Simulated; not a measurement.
# FeCo/KZnF3/FeCo: the effect of an inserted layer, part 4 of 11

Aim: how does a layer inserted at one face change the conductance of FeCo/KZnF3/FeCo? Both electrodes are FeCo B2(001) sqrt2 x sqrt2; the barrier is KZnF3 perovskite(001) (ZnF2 and ZnF2 faces). In the first transport cell, after relaxation, the nearest pair of electrode and barrier is Co–F at 2.12 Å, along the normal, at the lower face and Co–F at 2.12 Å, along the normal, at the upper one. Added layers are forced onto the same net, whatever their own spacing. A cell of one octahedron a layer forbids their tilts. All share a net of side 4.068 Å, which strains the lower electrode by +1.3 % and the barrier by -1.3 %, against typed lattice constants near PBE's. The first steps treat the bulk electrodes alone.

PBE DFT, plane waves, PAW files (the session's first sound run).

So far. Step 3 (Relaxation, 29 atoms): The largest force component on a free atom ends at 0.029 eV/Å. The work functions of the outer faces are 3.91 and 3.91 eV. Step 4 (Transmission over a wide range of energy, inserted …): At the Fermi level the transmission is 8.5e-4 (up) and 1.8e-6 (down), as a zone mean for one spin on this coarse mesh. At the Fermi level the layers of this cell's barrier hold from 0.0013 to 0.057 states an eV and atom.

The structure was built from a prototype and need not be the compound's stable phase.

### Step 5. Conductance, inserted clean, atomic planes in the barrier 5

Level of this step: PBE DFT, plane waves, PAW files; ballistic transmission by layer matching between semi-infinite leads.

The conductance needs T(E) within ten thermal energies of the Fermi level, on steps under 1.5 kT, and a finer mesh (18×18), since the current can rest on few wavevectors.

Contents of input.yaml:

```yaml
crystal:
  lattice:
    - [4.068, 0.0, 0.0]
    - [0.0, 4.068, 0.0]
    - [0.0, 0.0, 65.1715739396]
  atoms:
    - { symbol: Co, position: [0.5, 0.0, 0.1074087915], spin: 1.7 }
    - { symbol: Co, position: [0.0, 0.5, 0.1074087915], spin: 1.7 }
    - { symbol: Fe, position: [0.0, 0.0, 0.1289340041], spin: 2.4 }
    - { symbol: Fe, position: [0.5, 0.5, 0.1289340041], spin: 2.4 }
    - { symbol: Co, position: [0.5, 0.0, 0.1504592167], spin: 1.7 }
    - { symbol: Co, position: [0.0, 0.5, 0.1504592167], spin: 1.7 }
    - { symbol: Fe, position: [0.0, 0.0, 0.1719844292], spin: 2.4 }
    - { symbol: Fe, position: [0.5, 0.5, 0.1719844292], spin: 2.4 }
    - { symbol: Co, position: [0.5, 0.0, 0.1935096418], spin: 1.7 }
    - { symbol: Co, position: [0.0, 0.5, 0.1935096418], spin: 1.7 }
    - { symbol: Fe, position: [0.0, 0.0, 0.2150348543], spin: 2.4 }
    - { symbol: Fe, position: [0.5, 0.5, 0.2150348543], spin: 2.4 }
    - { symbol: Co, position: [0.5, 0.0, 0.2365600669], spin: 1.7 }
    - { symbol: Co, position: [0.0, 0.5, 0.2365600669], spin: 1.7 }
    - { symbol: Fe, position: [0.0, 0.0, 0.2580852794], spin: 2.4 }
    - { symbol: Fe, position: [0.5, 0.5, 0.2580852794], spin: 2.4 }
    - { symbol: Co, position: [0.5, 0.0, 0.279610492], spin: 1.7 }
    - { symbol: Co, position: [0.0, 0.5, 0.279610492], spin: 1.7 }
    - { symbol: Fe, position: [0.0, 0.0, 0.3011357045], spin: 2.4 }
    - { symbol: Fe, position: [0.5, 0.5, 0.3011357045], spin: 2.4 }
    - { symbol: Co, position: [0.5, 0.0, 0.3226609171], spin: 1.7 }
    - { symbol: Co, position: [0.0, 0.5, 0.3226609171], spin: 1.7 }
    - { symbol: Fe, position: [0.0, 0.0, 0.3441861296], spin: 2.4 }
    - { symbol: Fe, position: [0.5, 0.5, 0.3441861296], spin: 2.4 }
    - { symbol: Co, position: [0.5, 0.0, 0.3657113422], spin: 1.7 }
    - { symbol: Co, position: [0.0, 0.5, 0.3657113422], spin: 1.7 }
    - { symbol: Fe, position: [0.0, 0.0, 0.3872365547], spin: 2.4 }
    - { symbol: Fe, position: [0.5, 0.5, 0.3872365547], spin: 2.4 }
    - { symbol: Co, position: [0.5, 0.0, 0.406413708], spin: 1.7 }
    - { symbol: Co, position: [0.0, 0.5, 0.406413708], spin: 1.7 }
    - { symbol: F, position: [0.5, 0.0, 0.4389838668] }
    - { symbol: F, position: [0.0, 0.5, 0.4389838668] }
    - { symbol: Zn, position: [0.5, 0.5, 0.4346136781] }
    - { symbol: F, position: [0.5, 0.5, 0.4679073628] }
    - { symbol: K, position: [0.0, 0.0, 0.4691787141] }
    - { symbol: F, position: [0.5, 0.0, 0.5000000006] }
    - { symbol: F, position: [0.0, 0.5, 0.5000000006] }
    - { symbol: Zn, position: [0.5, 0.5, 0.5000000016] }
    - { symbol: F, position: [0.5, 0.5, 0.5320926302] }
    - { symbol: K, position: [0.0, 0.0, 0.5308212756] }
    - { symbol: F, position: [0.5, 0.0, 0.5610161351] }
    - { symbol: F, position: [0.0, 0.5, 0.5610161351] }
    - { symbol: Zn, position: [0.5, 0.5, 0.5653863411] }
    - { symbol: Co, position: [0.5, 0.0, 0.5935862991], spin: 1.7 }
    - { symbol: Co, position: [0.0, 0.5, 0.5935862991], spin: 1.7 }
    - { symbol: Fe, position: [0.0, 0.0, 0.6127634453], spin: 2.4 }
    - { symbol: Fe, position: [0.5, 0.5, 0.6127634453], spin: 2.4 }
    - { symbol: Co, position: [0.5, 0.0, 0.6342886578], spin: 1.7 }
    - { symbol: Co, position: [0.0, 0.5, 0.6342886578], spin: 1.7 }
    - { symbol: Fe, position: [0.0, 0.0, 0.6558138704], spin: 2.4 }
    - { symbol: Fe, position: [0.5, 0.5, 0.6558138704], spin: 2.4 }
    - { symbol: Co, position: [0.5, 0.0, 0.6773390829], spin: 1.7 }
    - { symbol: Co, position: [0.0, 0.5, 0.6773390829], spin: 1.7 }
    - { symbol: Fe, position: [0.0, 0.0, 0.6988642955], spin: 2.4 }
    - { symbol: Fe, position: [0.5, 0.5, 0.6988642955], spin: 2.4 }
    - { symbol: Co, position: [0.5, 0.0, 0.720389508], spin: 1.7 }
    - { symbol: Co, position: [0.0, 0.5, 0.720389508], spin: 1.7 }
    - { symbol: Fe, position: [0.0, 0.0, 0.7419147206], spin: 2.4 }
    - { symbol: Fe, position: [0.5, 0.5, 0.7419147206], spin: 2.4 }
    - { symbol: Co, position: [0.5, 0.0, 0.7634399331], spin: 1.7 }
    - { symbol: Co, position: [0.0, 0.5, 0.7634399331], spin: 1.7 }
    - { symbol: Fe, position: [0.0, 0.0, 0.7849651457], spin: 2.4 }
    - { symbol: Fe, position: [0.5, 0.5, 0.7849651457], spin: 2.4 }
    - { symbol: Co, position: [0.5, 0.0, 0.8064903582], spin: 1.7 }
    - { symbol: Co, position: [0.0, 0.5, 0.8064903582], spin: 1.7 }
    - { symbol: Fe, position: [0.0, 0.0, 0.8280155708], spin: 2.4 }
    - { symbol: Fe, position: [0.5, 0.5, 0.8280155708], spin: 2.4 }
    - { symbol: Co, position: [0.5, 0.0, 0.8495407833], spin: 1.7 }
    - { symbol: Co, position: [0.0, 0.5, 0.8495407833], spin: 1.7 }
    - { symbol: Fe, position: [0.0, 0.0, 0.8710659959], spin: 2.4 }
    - { symbol: Fe, position: [0.5, 0.5, 0.8710659959], spin: 2.4 }
    - { symbol: Co, position: [0.5, 0.0, 0.8925912085], spin: 1.7 }
    - { symbol: Co, position: [0.0, 0.5, 0.8925912085], spin: 1.7 }
magnetization:
  spin_polarized: true
kpoints:
  mp_grid: { grid: [8, 8, 1] }
scf:
  occupations: { method: fermi_dirac, width: 0.1 }
  max_iter: 150
hamiltonian:
  xc: pbe
output:
  transmission:
    kmesh: [18, 18]
    e_range: [-0.26, 0.27]
    de: 0.0375
    leads: [[12, 16], [57, 61]]
```

Run with:

```sh
$ dft run input.yaml --threads 8 --pin off --max-ram 40960MiB --backend cuda --events-out ev --progress --plain --runs-dir out
```

The program printed:

```text
[...]
SCF 1 converged in 16 iterations: F = -308995.013631 eV  dr2 = 3.10e-8
[...]
SCF converged after 16 iterations
[...]
--- Transmission ---
  basis      : 145 plane waves across, 53 finite elements along
  points     : 55, standing for a mesh of 18 x 18
  on the GPU : 55 up, 55 down of these points
  filling    : by the input's occupations and mesh, since the crystals that have channels conduct as metals do. If one of these is a semiconductor, that mesh has misplaced its level
[...]
filled         : 48.8 meV under the level at which it is neutral
    channels       : 2.194444e0 up, 1.682099e0 down
    conductance    : 9.1087e14 S/m² at 300 K; may be off by some 0.0 % by where its bands' edges are placed, 2.9 % from the k-mesh, 10.0 % from the distance to neutral
    slowest decay  : 0.0182 /Å at (0.3889, 0.0556)
[...]
filled         : 48.8 meV under the level at which it is neutral
    channels       : 2.194444e0 up, 1.682099e0 down
[...]
slowest decay  : 0.0182 /Å at (0.3889, 0.0556)
  junction   : crystal 0 to crystal 1, 16.12 to 49.06 Å
    transmission   : 8.568959e-4 up, 1.337707e-6 down
    conductance    : 2.0001e11 S/m² at 300 K (1.9893e11 on every other point, 2.0110e11 on every other energy)
    error estimate : 0.5 % from the energy spacing and 0.0 % from band edges of the leads and from resonances (wavevectors taken as independent; lower de), 19.3 % from the k-mesh, 632.4 % from the steps of its leads' Hamiltonians or their offsets (lay more layers), 9.9 % from the distance to neutral
    resistance     : 4.9978e0 Ω µm² beyond half of each lead's own
```

Elapsed: 2.1 min, on 1 × NVIDIA GB200 with 8 threads of Arm Neoverse V2, shared host; peak memory 2.9 GiB.

This step gave:

```yaml
transmission_at_the_fermi_level_spin_up: 8.57e-4
transmission_at_the_fermi_level_spin_down: 1.34e-6
ballistic_conductance_of_the_lower_lead: 9.11e14 S/m²
ballistic_conductance_of_the_upper_lead: 9.11e14 S/m²
junction_conductance: 2.00e11 S/m²
error_estimates_by_source_in_the_log_s_order: 0.5, 0, 19.3, 632.4, 9.9 %
resistance_area_product_beyond_the_leads: 4.998 Ω um²
```

Each spin. Table of transmission, zone mean by energy, zero at the Fermi level:

| energy (eV) | transmission, up | transmission, down |
| --- | --- | --- |
| -0.260 | 3.2e-4 | 6.2e-5 |
| -0.223 | 4.0e-4 | 1.0e-6 |
| -0.185 | 4.8e-4 | 4.4e-6 |
| -0.147 | 5.6e-4 | 4.0e-7 |
| -0.110 | 6.4e-4 | 5.0e-7 |
| -0.072 | 7.2e-4 | 7.5e-7 |
| -0.035 | 7.9e-4 | 8.3e-7 |
| 0.003 | 8.6e-4 | 1.3e-6 |
| 0.040 | 9.2e-4 | 2.1e-6 |
| 0.077 | 9.8e-4 | 3.8e-6 |
| 0.115 | 0.00104 | 5.0e-6 |
| 0.152 | 0.00109 | 9.1e-6 |
| 0.190 | 0.00114 | 1.2e-5 |
| 0.228 | 0.00119 | 3.9e-5 |
| 0.265 | 0.00123 | 2.4e-5 |

Each spin. Open channels, zone mean against energy, zero at the Fermi level:

| energy (eV) | lower lead, up | upper lead, up | lower lead, down | upper lead, down |
| --- | --- | --- | --- | --- |
| -0.260 | 2.00 | 2.00 | 0.701 | 0.701 |
| -0.223 | 2.05 | 2.05 | 0.775 | 0.775 |
| -0.185 | 2.06 | 2.06 | 0.836 | 0.836 |
| -0.147 | 2.11 | 2.11 | 0.929 | 0.929 |
| -0.110 | 2.08 | 2.08 | 1.09 | 1.09 |
| -0.072 | 2.16 | 2.16 | 1.23 | 1.23 |
| -0.035 | 2.22 | 2.22 | 1.46 | 1.46 |
| 0.003 | 2.19 | 2.19 | 1.68 | 1.68 |
| 0.040 | 2.27 | 2.27 | 1.94 | 1.94 |
| 0.077 | 2.23 | 2.23 | 2.27 | 2.27 |
| 0.115 | 2.31 | 2.31 | 2.58 | 2.58 |
| 0.152 | 2.34 | 2.34 | 2.98 | 2.98 |
| 0.190 | 2.32 | 2.32 | 3.65 | 3.65 |
| 0.228 | 2.38 | 2.38 | 4.00 | 4.00 |
| 0.265 | 2.40 | 2.40 | 4.03 | 4.03 |

Transmission over k1 and k2. At 0.0025 eV from the Fermi level, spin up; zeros and values more than six decades under the largest are shown at that floor.

log10 of the mean of each cell; the least values stand at a floor. Values, 12 rows by 16 columns:
```
-4.4 -4.8 -5.7 -6.3 -6.9 -7.3 -7.4 -7.6 -7.6 -7.6 -7.3 -7.3 -6.9 -6.3 -5.6 -4.7
-5.5 -5.9 -5.8 -6.3 -6.8 -7.3 -6.0 -6.3 -6.1 -6.2 -6.0 -7.3 -6.7 -6.2 -5.8 -5.9
-7.3 -6.9 -6.6 -6.4 -6.3 -5.6 -4.7 -4.3 -4.2 -4.3 -4.8 -5.7 -6.3 -6.5 -6.6 -7.0
-7.6 -7.4 -7.0 -7.0 -5.4 -4.2 -3.4 -3.0 -2.9 -3.1 -3.5 -4.2 -5.5 -7.1 -6.9 -7.6
-7.6 -7.6 -6.3 -5.7 -4.3 -3.2 -2.5 -2.1 -1.9 -2.1 -2.5 -3.3 -4.4 -5.8 -6.4 -7.6
-7.6 -7.6 -6.5 -5.6 -4.0 -2.9 -2.2 -1.8 -1.7 -1.8 -2.2 -3.0 -4.1 -5.7 -6.7 -7.6
-7.6 -7.6 -6.4 -5.7 -4.2 -3.1 -2.4 -2.0 -1.8 -2.0 -2.4 -3.1 -4.2 -5.8 -6.6 -7.6
-7.6 -7.5 -6.5 -6.2 -4.8 -3.7 -3.0 -2.5 -2.4 -2.6 -3.0 -3.7 -4.9 -6.2 -6.6 -7.6
-7.4 -7.1 -6.8 -6.5 -6.4 -5.3 -4.5 -4.0 -3.9 -4.0 -4.5 -5.4 -6.4 -6.6 -6.7 -7.2
-6.9 -6.3 -6.2 -6.3 -6.6 -7.1 -5.9 -5.8 -5.6 -5.8 -5.9 -7.0 -6.5 -6.3 -6.2 -6.3
-4.6 -5.0 -5.6 -6.3 -6.7 -7.0 -7.1 -7.5 -7.6 -7.5 -7.1 -7.0 -6.7 -6.2 -5.5 -5.0
-4.7 -4.4 -5.3 -6.7 -7.3 -7.6 -7.6 -7.6 -7.6 -7.6 -7.6 -7.6 -7.3 -6.7 -5.2 -4.4
```
Columns: k1 (b1) from -0.5 to 0.444; rows upwards: k2 (b2) from -0.5 to 0.444.

Transmission over k1 and k2. At 0.0025 eV from the Fermi level, spin dn; zeros and values more than six decades under the largest are shown at that floor.

log10 of the mean of each cell; the least values stand at a floor. Values, 12 rows by 16 columns:
```
 -6.6  -6.7  -7.4  -8.5  -8.8  -9.8 -10.4 -10.4 -10.4 -10.4 -10.4  -9.7  -8.7  -8.5  -7.3  -6.7
 -8.1  -7.6  -8.9  -8.9  -9.4 -10.4 -10.4 -10.4 -10.4 -10.4 -10.4 -10.4  -9.3  -8.9  -8.9  -7.6
 -8.3  -8.6  -9.1  -9.6 -10.4  -8.6  -9.0  -8.0  -8.9  -8.1  -8.8  -8.7 -10.4  -9.6  -9.1  -8.6
 -9.5  -9.7 -10.3 -10.4  -8.4  -8.2  -5.5  -5.8  -6.9  -5.7  -5.6  -8.2  -8.5 -10.4 -10.2  -9.7
-10.4 -10.4 -10.4 -10.4  -8.2  -5.5  -4.6  -4.7  -5.6  -4.7  -4.6  -5.6  -8.3 -10.4 -10.4 -10.4
-10.4 -10.4 -10.4 -10.4  -8.2  -6.4  -5.4  -5.1  -5.9  -5.2  -5.5  -6.5  -8.3 -10.4 -10.4 -10.4
-10.4 -10.4 -10.4 -10.4  -7.9  -5.7  -4.7  -4.7  -5.5  -4.7  -4.8  -5.8  -8.0 -10.4 -10.4 -10.4
-10.4 -10.4 -10.4 -10.4  -8.4  -5.9  -4.8  -5.1  -6.2  -5.1  -4.9  -6.0  -8.4 -10.4 -10.4 -10.4
 -8.6  -8.8  -9.4  -9.9 -10.4  -8.3  -8.7  -7.7  -8.6  -7.8  -8.5  -8.4 -10.4  -9.9  -9.3  -8.8
 -8.3  -8.5  -8.9  -9.1  -9.7 -10.4 -10.4 -10.4 -10.4 -10.4 -10.4 -10.4  -9.6  -9.0  -8.9  -8.5
 -6.9  -6.9  -7.7  -8.7  -8.9  -9.9 -10.4 -10.4 -10.4 -10.4 -10.4  -9.8  -8.9  -8.7  -7.6  -6.9
 -5.6  -6.5  -7.6  -8.3  -8.5  -9.5 -10.4 -10.4 -10.4 -10.4 -10.4  -9.4  -8.4  -8.3  -7.6  -6.5
```
Columns: k1 (b1) from -0.5 to 0.444; rows upwards: k2 (b2) from -0.5 to 0.444.

G = 2.0e11 S/m² (1/G = 5.00 Ω µm²). The largest error estimate is 632 %, from the leads' potential steps. In the worse lead the potential repeats within 23 meV, which the program lets pass, though it still puts 632 % of error on the junction's conductance through them. By hand, Landauer's formula with T at one energy: G = (e²/h) ΣT / A = 3.874e-5 S × 8.6e-4 / 16.55 Å² = 2.0e11 S/m², with T summed over both spins. The printed value averages T over the Fermi window and is 1.00 times this.

(Part 4 of 11 ends here.)

[Logs are printed without paths, hosts, clocks, repeated set-up lines and the standing remarks that a program may print on its own settings, such as how far it seeks lower states.]

[Hosts, paths, dates, database ids (printed as entryN), source tags and the programs' standing remarks are cut or masked in the printed files.]
